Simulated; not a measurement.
# OH on W(110): change of the work function, part 2 of 5

Wanted: Δφ(θ) for OH/W(110), starting from the hollow site.

Plane-wave DFT, RPBE, built-in PAW (the session's first sound run).

So far, work function, upper face (eV): step 2 (the clean slab) 4.73.

### Step 3. The covered slab, k-mesh 6×6×1, coverage 0.25 ML

System of this step: HW16O (OH/W(110)). The cell holds 18 atoms: 16 W, 1 O and 1 H. Its edges and angles: a = 5.473 Å, b = 5.473 Å, c = 27.414 Å, α = 90.0°, β = 90.0°, γ = 70.5°. Vacuum lies along c.

The clean slab as it ended is repeated in the plane and the adsorbate is set on one face; the cell's size fixes the coverage, and the k-mesh shrinks with it to keep the sampling density about even. Adsorbate and upper layers relax, since the dipole depends on the height.

Contents of input.yaml:

```yaml
crystal:
  lattice:
    - [4.468914857, -3.16, 0.0]
    - [4.468914857, 3.16, 0.0]
    - [0.0, 0.0, 27.4138145965]
  atoms:
    - { symbol: W, position: [0.0, 0.0, 0.3283016294] }
    - { symbol: W, position: [0.25, 0.25, 0.4098100755] }
    - { symbol: W, position: [0.0, 0.0, 0.4933378284] }
    - { symbol: W, position: [0.25, 0.25, 0.5739403455] }
    - { symbol: W, position: [0.0, 0.5, 0.3283016294] }
    - { symbol: W, position: [0.25, 0.75, 0.4098100755] }
    - { symbol: W, position: [0.0, 0.5, 0.4933378284] }
    - { symbol: W, position: [0.25, 0.75, 0.5739403455] }
    - { symbol: W, position: [0.5, 0.0, 0.3283016294] }
    - { symbol: W, position: [0.75, 0.25, 0.4098100755] }
    - { symbol: W, position: [0.5, 0.0, 0.4933378284] }
    - { symbol: W, position: [0.75, 0.25, 0.5739403455] }
    - { symbol: W, position: [0.5, 0.5, 0.3283016294] }
    - { symbol: W, position: [0.75, 0.75, 0.4098100755] }
    - { symbol: W, position: [0.5, 0.5, 0.4933378284] }
    - { symbol: W, position: [0.75, 0.75, 0.5739403455] }
    - { symbol: O, position: [0.42, 0.42, 0.635949971] }
    - { symbol: H, position: [0.42, 0.42, 0.6716983706] }
kpoints:
  mp_grid: { grid: [6, 6, 1] }
hamiltonian:
  xc: rpbe
scf:
  occupations: { method: fermi_dirac, width: 0.1 }
  convergence: { dr2_threshold: 1.0e-08 }
efield:
  axis: 3
  dipole_correction: true
  ramp_position: 0.97
  ramp_width: 0.06
relax:
  f_tol: 0.02
  max_steps: 60
  constraints: [{ sites: [0, 1, 4, 5, 8, 9, 12, 13] }]
output:
  bader: true
  dos: { projected: true, e_range: [-8, 4] }
  write_potential: true
  write_density: true
  volumetric_format: npy
  elf: true
```

Launch:

```console
$ dft run input.yaml --threads 4 --pin off --max-ram 6144MiB --backend cpu --events-out ev --progress --plain --runs-dir out
```

Numbers of over 12 decimals in the logs are rounded to 6 here.

The program printed:

```text
[...]
Crystal: 18 atoms, lattice volume = 774.263 Å³
Basis set: ecut = 420 eV, 15163 PW (Γ), exchange–correlation on 80×80×384 points (8 copies of the dense FFT grid, shifted against one another)
Bands: 139, of which v1, the nominal top of the filled ones, is band 116 counted from 1 (115 counted from 0)
Symmetry: 2 space group operations
[...]
k-points: 13 of 36 (time reversal used)
[...]
SCF iter   1: F=—  HF=-166936.146896 eV  |F-HF|=—  |Δ(HF+E_count)|=         —  Δρ=8.29e-3  dr2=7.67e0  ethr=1.77e-3  p=0.237 e·Å  D=5.54e-2 V/Å  ΔV_dip=-1.52 eV  dr2_dipole=1.27e0  V_vac-E_F(+/−)=3.49/5.01 eV  ⟨swp⟩=8.9  Hψ=9071  notcnv=0
[...]
SCF iter  10: F=-166935.888728 eV  HF=-166935.888728 eV  |F-HF|=1.98e-8  |Δ(HF+E_count)|=   4.68e-8  Δρ=6.83e-7  dr2=7.79e-9  ethr=4.33e-12  p=0.233 e·Å  D=5.45e-2 V/Å  ΔV_dip=-1.49 eV  dr2_dipole=2.73e-10  V_vac-E_F(+/−)=3.27/4.76 eV  ⟨swp⟩=12.4  Hψ=14272  notcnv=0
SCF 1 converged in 10 iterations: F = -166935.888728 eV  dr2 = 7.79e-9
[...]
relax step   1: F+E_penalty+E_count = -166935.88872828 eV  Δ(F+E_penalty+E_count) = +0.000e0 eV  max|allowed force component| = 1.037e0 eV/Å  Δτ_max = 0.0000 Å  (10 SCF iters, accepted)
[...]
SCF iter  10: F=-166936.033152 eV  HF=-166936.033152 eV  |F-HF|=2.97e-8  |Δ(HF+E_count)|=   3.90e-8  Δρ=8.31e-7  dr2=8.46e-9  ethr=4.33e-12  p=0.254 e·Å  D=5.95e-2 V/Å  ΔV_dip=-1.63 eV  dr2_dipole=1.43e-11  V_vac-E_F(+/−)=3.13/4.76 eV  ⟨swp⟩=10.6  Hψ=15802  notcnv=0
SCF 2 converged in 10 iterations: F = -166936.033152 eV  dr2 = 8.46e-9
[...]
relax step   2: F+E_penalty+E_count = -166936.03315190 eV  Δ(F+E_penalty+E_count) = -1.444e-1 eV  max|allowed force component| = 1.454e0 eV/Å  Δτ_max = 0.1949 Å  (10 SCF iters, accepted)
SCF iter   1: F=—  HF=-166936.199025 eV  |F-HF|=—  |Δ(HF+E_count)|=         —  Δρ=6.18e-3  dr2=2.44e-1  ethr=1.05e-3  p=0.254 e·Å  D=5.95e-2 V/Å  ΔV_dip=-1.63 eV  dr2_dipole=6.12e-2  V_vac-E_F(+/−)=3.11/4.74 eV  ⟨swp⟩=5.3  Hψ=5365  notcnv=0
[...]
SCF iter  10: F=-166936.194751 eV  HF=-166936.194751 eV  |F-HF|=3.17e-9  |Δ(HF+E_count)|=   1.18e-8  Δρ=2.94e-7  dr2=1.12e-9  ethr=4.33e-12  p=0.258 e·Å  D=6.04e-2 V/Å  ΔV_dip=-1.65 eV  dr2_dipole=3.50e-11  V_vac-E_F(+/−)=3.11/4.76 eV  ⟨swp⟩=11.7  Hψ=13059  notcnv=0
SCF 3 converged in 10 iterations: F = -166936.194751 eV  dr2 = 1.12e-9
relax step   3: F+E_penalty+E_count = -166936.19475054 eV  Δ(F+E_penalty+E_count) = -1.616e-1 eV  max|allowed force component| = 3.329e-1 eV/Å  Δτ_max = 0.1318 Å  (10 SCF iters, accepted)
[...]
relax step   4: F+E_penalty+E_count = -166936.20377028 eV  Δ(F+E_penalty+E_count) = -9.020e-3 eV  max|allowed force component| = 7.562e-2 eV/Å  Δτ_max = 0.0303 Å  (8 SCF iters, accepted)
[...]
relax step   5: F+E_penalty+E_count = -166936.20455382 eV  Δ(F+E_penalty+E_count) = -7.835e-4 eV  max|allowed force component| = 2.582e-2 eV/Å  Δτ_max = 0.0129 Å  (7 SCF iters, accepted)
[...]
relax step   6: F+E_penalty+E_count = -166936.20462677 eV  Δ(F+E_penalty+E_count) = -7.295e-5 eV  max|allowed force component| = 2.443e-2 eV/Å  Δτ_max = 0.0070 Å  (6 SCF iters, accepted)
SCF iter   1: F=—  HF=-166936.203990 eV  |F-HF|=—  |Δ(HF+E_count)|=         —  Δρ=1.85e-4  dr2=4.25e-4  ethr=7.54e-7  p=0.257 e·Å  D=6.02e-2 V/Å  ΔV_dip=-1.65 eV  dr2_dipole=1.58e-5  V_vac-E_F(+/−)=3.11/4.76 eV  ⟨swp⟩=2.8  Hψ=3052  notcnv=0
[...]
SCF iter   6: F=-166936.204712 eV  HF=-166936.204712 eV  |F-HF|=1.23e-8  |Δ(HF+E_count)|=   5.63e-8  Δρ=6.87e-7  dr2=7.85e-9  ethr=4.33e-12  p=0.257 e·Å  D=6.02e-2 V/Å  ΔV_dip=-1.65 eV  dr2_dipole=8.26e-12  V_vac-E_F(+/−)=3.11/4.76 eV  ⟨swp⟩=12.0  Hψ=14248  notcnv=0
SCF 7 converged in 6 iterations: F = -166936.204712 eV  dr2 = 7.85e-9
relax step   7: F+E_penalty+E_count = -166936.20471172 eV  Δ(F+E_penalty+E_count) = -8.495e-5 eV  max|allowed force component| = 8.741e-3 eV/Å  Δτ_max = 0.0032 Å  (6 SCF iters, accepted)
NSCF: frozen V_eff on 13 k-points
[...]
WARN: The output density's exchange-correlation potential varies sharply where the density is thin. Do not read a vacuum level from v_tot or v_xc, or from such a field of the output density. On a cell that repeats whose density bears no net charge and no dipole along the vacuum's axis use v_es (v_loc + v_h of the components); under efield.dipole_correction with no amplitude use v_es + v_field, which holds any externa [...]
SCF converged after 6 iterations
Free energy (F): -166936.204712 eV
[...]
Internal energy: -166935.809524 eV  (E = F + TS)
E sigma→0 (E₀):  -166936.007118 eV
Entropy (-TS):   -0.395188 eV (-21.955 meV/atom)
Fermi energy:    5.036919 eV
Dipole field:    D = 0.060153 V/Å  (p = 0.257385 e·Å, saw-weighted, corrected)
Work function:   Φ+ = 3.1127 eV   Φ− = 4.7617 eV
[...]
--- Forces (eV/Å), atoms counted from 1 ---
  atom   1  W      0.01179055    -0.00000000     0.23748807
  atom   2  W      0.11016037     0.00000000    -0.26924117
  atom   3  W     -0.00142608     0.00000000    -0.00360133
  atom   4  W      0.00874073    -0.00000000    -0.00122806
  atom   5  W     -0.00541840     0.00732740     0.23414564
  atom   6  W     -0.01282220    -0.00917040    -0.14133038
  atom   7  W      0.00038111    -0.00418190    -0.00020463
  atom   8  W     -0.00537157     0.00227950    -0.00143889
  atom   9  W     -0.00541840    -0.00732740     0.23414564
  atom  10  W     -0.01282220     0.00917040    -0.14133038
  atom  11  W      0.00038111     0.00418190    -0.00020463
  atom  12  W     -0.00537157    -0.00227950    -0.00143889
  atom  13  W     -0.03382031    -0.00000000     0.14233558
  atom  14  W     -0.04788879     0.00000000    -0.28956109
  atom  15  W     -0.00403068     0.00000000    -0.00323046
  atom  16  W      0.00354476    -0.00000000     0.00233730
  atom  17  O      0.00153064    -0.00000000    -0.00390632
  atom  18  H     -0.00213445    -0.00000000     0.00628162
  max |Σ_I F_I| component: 1.76e-5 eV/Å
--- Band table (eV; the first three rows and the last of 13) ---
  k-point 0: bands = [... 112 lower, 5.6211, 5.6489, 5.7595, 5.7985, 5.8794, 6.0889, 6.2221, 6.4987, ... 19 higher]
  k-point 1: bands = [... 112 lower, 5.1074, 5.1995, 5.3067, 5.4827, 5.9870, 6.0970, 6.1963, 6.3146, ... 19 higher]
  k-point 2: bands = [... 112 lower, 4.4774, 4.7350, 4.9118, 5.1258, 5.2144, 5.4419, 5.7108, 5.9934, ... 19 higher]
  k-point 12: bands = [... 112 lower, 4.2522, 4.2647, 4.4373, 4.5292, 4.5724, 4.6025, 4.7004, 5.0155, ... 19 higher]
--- Relaxed structure (7 steps of the walk, 7 accepted, 0 SCFs on fresh bases) ---
  F+E_penalty+E_count = -166936.20471172 eV   max|allowed force component| = 8.741e-3 eV/Å
  atoms:
    - { symbol: W, position: [0.0, 0.0, 0.3283016294] }
    - { symbol: W, position: [0.25, 0.25, 0.4098100755] }
    - { symbol: W, position: [0.00211646, 0.00211646, 0.492563] }
    - { symbol: W, position: [0.241803, 0.241803, 0.574801] }
    - { symbol: W, position: [2.7755575615628914e-17, 0.5, 0.3283016294] }
    - { symbol: W, position: [0.25, 0.75, 0.4098100755] }
    - { symbol: W, position: [0.00180527, 0.500184, 0.493548] }
    - { symbol: W, position: [0.257103, 0.757810, 0.575416] }
    - { symbol: W, position: [0.5, 2.7755575615628914e-17, 0.3283016294] }
    - { symbol: W, position: [0.75, 0.25, 0.4098100755] }
    - { symbol: W, position: [0.500184, 0.00180527, 0.493548] }
    - { symbol: W, position: [0.757810, 0.257103, 0.575416] }
    - { symbol: W, position: [0.5, 0.5, 0.3283016294] }
    - { symbol: W, position: [0.75, 0.75, 0.4098100755] }
    - { symbol: W, position: [0.500147, 0.500147, 0.493536] }
    - { symbol: W, position: [0.759247, 0.759247, 0.572198] }
    - { symbol: O, position: [0.416814, 0.416814, 0.628246] }
    - { symbol: H, position: [0.396833, 0.396833, 0.663064] }
--- Bader charges: 18 sites ---
  site symbol  charge [e]  shift [e]
     0      W     -0.0594     0.0000
     1      W      0.0661     0.0000
     2      W      0.0516     0.0000
     3      W      0.1984     0.0003
     4      W     -0.0564     0.0000
     5      W      0.0540     0.0000
     6      W      0.0704     0.0000
     7      W      0.1441     0.0004
     8      W     -0.0564     0.0000
     9      W      0.0540     0.0000
    10      W      0.0704     0.0000
    11      W      0.1441     0.0004
    12      W     -0.0622     0.0000
    13      W      0.0512     0.0000
    14      W      0.0552     0.0000
    15      W     -0.0622     0.0000
    16      O     -1.2408     0.0031
    17      H      0.5778     0.0021
  estimated error of the sums over rays = 7.1e-4 e
```

Run time: 5.7 min. Hardware: 4 threads of Arm Neoverse V2, shared host; peak memory 3 GiB; 22 min of CPU time.

This run has no spin polarisation although its electron count is odd.

The steps of the relaxation:

```
step  energy less that of the first step (eV)  largest force component (eV/Å)
   1                                   0.0000                          1.0369
   2                                  -0.1444                          1.4542
   3                                  -0.3060                          0.3329
   4                                  -0.3150                          0.0756
   5                                  -0.3158                          0.0258
   6                                  -0.3159                          0.0244
   7                                  -0.3160                          0.0087
```

The run keeps the 2 symmetry operations that it works with, so distortions that break them were not tested.

The atoms that moved most (Å):

| atom | dx | dy | dz | length |
| --- | --- | --- | --- | --- |
| H18 | -0.207 | 0.000 | -0.237 | 0.314 |
| O17 | -0.028 | 0.000 | -0.211 | 0.213 |
| W16 | 0.083 | 0.000 | -0.048 | 0.095 |
| W8 | 0.067 | 0.002 | 0.040 | 0.078 |
| W12 | 0.067 | -0.002 | 0.040 | 0.078 |
| W4 | -0.073 | 0.000 | 0.024 | 0.077 |
| W3 | 0.019 | 0.000 | -0.021 | 0.028 |
| W11 | 0.009 | 0.005 | 0.006 | 0.012 |

Final coordinates:

```xyz
18
Lattice="4.4689 -3.1600 0.0000 4.4689 3.1600 0.0000 0.0000 0.0000 27.4138" Properties=species:S:1:pos:R:3
W     0.0000    0.0000    9.0000
W     2.2345    0.0000   11.2345
W     0.0189    0.0000   13.5030
W     2.1612    0.0000   15.7575
W     2.2345    1.5800    9.0000
W     4.4689    1.5800   11.2345
W     2.2433    1.5749   13.5300
W     4.5356    1.5822   15.7743
W     2.2345   -1.5800    9.0000
W     4.4689   -1.5800   11.2345
W     2.2433   -1.5749   13.5300
W     4.5356   -1.5822   15.7743
W     4.4689    0.0000    9.0000
W     6.7034    0.0000   11.2345
W     4.4702    0.0000   13.5297
W     6.7860    0.0000   15.6861
O     3.7254    0.0000   17.2226
H     3.5468    0.0000   18.1771
```

Numbers from this step:

| Property | Result |
| --- | --- |
| energy at zero smearing | -166936.0071 eV |
| work function, upper face | 3.113 eV |
| work function, lower face | 4.762 eV |
| dipole along the normal | 0.2574 e·Å |
| step between the vacuum levels | -1.649 eV |

Running mean over 2.234 Å of the planar mean; the ramp of the sawtooth is left out. Electron's electrostatic potential energy less the Fermi level against z:

```
z (Å)  electron's electrostatic potential energy less the Fermi level (eV)
  3.5                                                                 4.76
  4.0                                                                 4.76
  4.5                                                                 4.76
  5.0                                                                 4.75
  5.5                                                                 4.72
  6.0                                                                 4.62
  6.5                                                                 4.27
  7.0                                                                 3.16
  7.5                                                               -0.254
  8.0                                                                -5.85
  8.5                                                                -10.5
  9.0                                                                -12.3
  9.5                                                                -12.5
 10.0                                                                -12.6
 10.5                                                                -12.7
 11.0                                                                -12.8
 11.5                                                                -12.7
 12.0                                                                -12.4
 12.5                                                                -12.2
 13.0                                                                -12.5
 13.5                                                                -12.7
 14.0                                                                -12.8
 14.5                                                                -12.8
 15.0                                                                -12.7
 15.5                                                                -12.7
 16.0                                                                -12.3
 16.5                                                                -9.65
 17.0                                                                -4.46
 17.5                                                              -0.0994
 18.0                                                                 1.79
 18.5                                                                 2.57
 19.0                                                                 2.88
 19.5                                                                 3.03
 20.0                                                                 3.09
 20.5                                                                 3.11
 21.0                                                                 3.11
 21.5                                                                 3.11
 22.0                                                                 3.11
 22.5                                                                 3.11
 23.0                                                                 3.11
 23.5                                                                 3.11
 24.0                                                                 3.11
```

The density of states has structure finer than the step of the table below, so its rows give means over 0.5 eV, whole bins alone (the curve runs from -8 to 1.95 eV). Peaks (eV: height): -3.07: 29.5, -2.92: 29.5, -2.77: 27.0, -2.62: 28.7, -2.47: 26.1, -2.02: 27.1, -1.92: 25.8.

The density of states by energy, zero at the Fermi level; means over each step:

| energy (eV) | density of states (states/eV a cell) |
| --- | --- |
| -7.5 | 1.68 |
| -7.0 | 3.04 |
| -6.5 | 7.69 |
| -6.0 | 6.15 |
| -5.5 | 10.5 |
| -5.0 | 11.3 |
| -4.5 | 17.0 |
| -4.0 | 12.4 |
| -3.5 | 11.2 |
| -3.0 | 23.5 |
| -2.5 | 20.6 |
| -2.0 | 21.2 |
| -1.5 | 19.6 |
| -1.0 | 12.3 |
| -0.5 | 11.5 |
| 0.0 | 11.6 |
| 0.5 | 12.5 |
| 1.0 | 16.1 |
| 1.5 | 19.8 |

Projected DOS per atom over height of the atomic layer and energy from the Fermi level. Layers: W4 W4 W4 W4 O H from below.

Ten even steps from '0' (0.00 states/eV) to '9' (4.37 states/eV), each cell a mean:
```
222200
222200
211200
211100
200200
211100
200200
311200
322300
222200
333200
133200
111100
111100
222100
122100
021010
010010
000190
000010
000000
000000
```
Columns: height of the atomic layer (Å) from 9 to 18.2 (not evenly spaced); rows upwards: energy from the Fermi level (eV) from -7.96 to 1.95.

Valence density in the ca plane at fractional y = 0.397, with atoms of O and H within 0.2 Å of it. It is the smooth field of the valence electrons, not physical close to the nuclei.

Values in e/Å³, 8 rows by 16 columns, each cell a mean:
```
0.4 0.3 0.3 0.8 1.0 0.3 0.3 0.1 0.0 0.0 0.0 0.0 0.0 0.0 0.0 0.0
0.3 0.8 0.5 0.3 0.3 0.5 1.1 0.2 0.0 0.0 0.0 0.0 0.0 0.0 0.0 0.0
0.5 1.3 0.7 0.7 0.8 0.7 1.5 0.2 0.0 0.0 0.0 0.0 0.0 0.0 0.0 0.0
0.8 0.4 0.4 1.9 2.4 0.4 0.4 1.3 0.5 0.0 0.0 0.0 0.0 0.0 0.0 0.0
0.4 0.3 0.3 0.8 1.0 0.3 0.4 4.4 2.1 0.1 0.0 0.0 0.0 0.0 0.0 0.0
0.3 0.8 0.5 0.3 0.3 0.4 0.7 1.2 0.6 0.0 0.0 0.0 0.0 0.0 0.0 0.0
0.5 1.3 0.7 0.7 0.8 0.6 1.1 0.2 0.0 0.0 0.0 0.0 0.0 0.0 0.0 0.0
0.8 0.4 0.4 1.9 2.4 0.4 0.4 0.1 0.0 0.0 0.0 0.0 0.0 0.0 0.0 0.0
```
Columns run along c (16.0 Å, from fractional 0.35 to 0.94 of the cell), rows up along a (5.5 Å). Atoms in or near the plane, at fractional coordinates: O at (0.63, 0.42), H at (0.66, 0.40).

ELF in the ca plane at fractional y = 0.397, with atoms of O and H within 0.2 Å of it. It is the smooth field of the valence electrons, not physical close to the nuclei.

Values, 8 rows by 16 columns, each cell a mean:
```
0.29 0.38 0.40 0.29 0.32 0.36 0.42 0.53 0.25 0.04 0.00 0.00 0.00 0.00 0.00 0.00
0.35 0.31 0.28 0.39 0.36 0.30 0.39 0.22 0.09 0.01 0.00 0.00 0.00 0.00 0.00 0.00
0.34 0.40 0.33 0.32 0.33 0.35 0.45 0.18 0.11 0.01 0.00 0.00 0.00 0.00 0.00 0.00
0.39 0.27 0.32 0.49 0.55 0.35 0.18 0.66 0.54 0.16 0.00 0.00 0.00 0.00 0.00 0.00
0.29 0.38 0.40 0.29 0.32 0.36 0.27 0.63 0.88 0.57 0.02 0.00 0.00 0.00 0.00 0.00
0.35 0.31 0.28 0.39 0.36 0.29 0.27 0.61 0.66 0.35 0.01 0.00 0.00 0.00 0.00 0.00
0.34 0.40 0.32 0.32 0.33 0.34 0.40 0.15 0.08 0.02 0.00 0.00 0.00 0.00 0.00 0.00
0.39 0.27 0.31 0.49 0.55 0.33 0.27 0.34 0.11 0.01 0.00 0.00 0.00 0.00 0.00 0.00
```
Columns run along c (16.0 Å, from fractional 0.35 to 0.94 of the cell), rows up along a (5.5 Å). Atoms in or near the plane, at fractional coordinates: O at (0.63, 0.42), H at (0.66, 0.40).

Electrostatic potential energy in the ca plane at fractional y = 0.397, with atoms of O and H within 0.2 Å of it. With pseudopotentials it is smooth inside the atoms' cores, unlike the true potential.

Values in eV, 8 rows by 16 columns, each cell a mean:
```
-19  -6   4   4  -6 -18   3   3   7   9   9   9   9   9   9   9
  2   4  -8  -7   4   2   1 -17   1   9   9   9   9   9   9   9
-14  -4 -15 -14  -4 -14  -3 -25  -1   8   8   8   9   9   9   9
-36 -17  -1   0 -17 -36  -1  -3  -5  -1   6   8   8   9   9   9
-19  -6   4   4  -6 -19   3   3 -24 -33  -3   8   8   9   9   9
  2   4  -8  -7   4   2   2 -10  -6  -5   4   8   8   9   9   9
-14  -4 -15 -14  -4 -14  -2 -20   1   8   8   8   8   9   9   9
-36 -17  -1   0 -17 -36  -1  -2   6   9   9   9   9   9   9   9
```
Columns run along c (16.0 Å, from fractional 0.31 to 0.89 of the cell; values clipped at the 3rd and 97th percentile), rows up along a (5.5 Å). Atoms in or near the plane, at fractional coordinates: O at (0.63, 0.42), H at (0.66, 0.40).

The relaxation took 7 steps and lowered the energy by 0.32 eV; the largest force on the free atoms ends at 0.0087 eV/Å.

By hand: a sheet of dipoles makes a step −p/(ε₀A) in the electron's potential. With e/ε₀ = 180.95 V·Å, p = 0.2574 e·Å and A = 28.24 Å², that is −180.95 × (0.2574) / 28.24 = -1.649 eV, and the two vacuum levels of the run differ by -1.649 eV.

The covered face has 3.11 eV, -1.62 eV against the clean one; the bare back face has moved by -0.00 eV, a measure of how thin the slab is.

[end of part 2 of 5]

[Logs are printed without paths, hosts, clocks, repeated set-up lines and the standing remarks that a program may print on its own settings, such as how far it seeks lower states.]

[Hosts, paths, dates, database ids (printed as entryN), source tags and the programs' standing remarks are cut or masked in the printed files.]

[Maps of the electrostatic potential energy from the program leave out the sawtooth potential of an applied field or a dipole correction, so their vacuum need not be flat; planar profiles and work functions include it.]

[The density of states shown here was stored with 400 of the rows of the run's finer table, so its peaks can read low, often by over a quarter, or be missed, and its means over a window can be off by a tenth or more.]
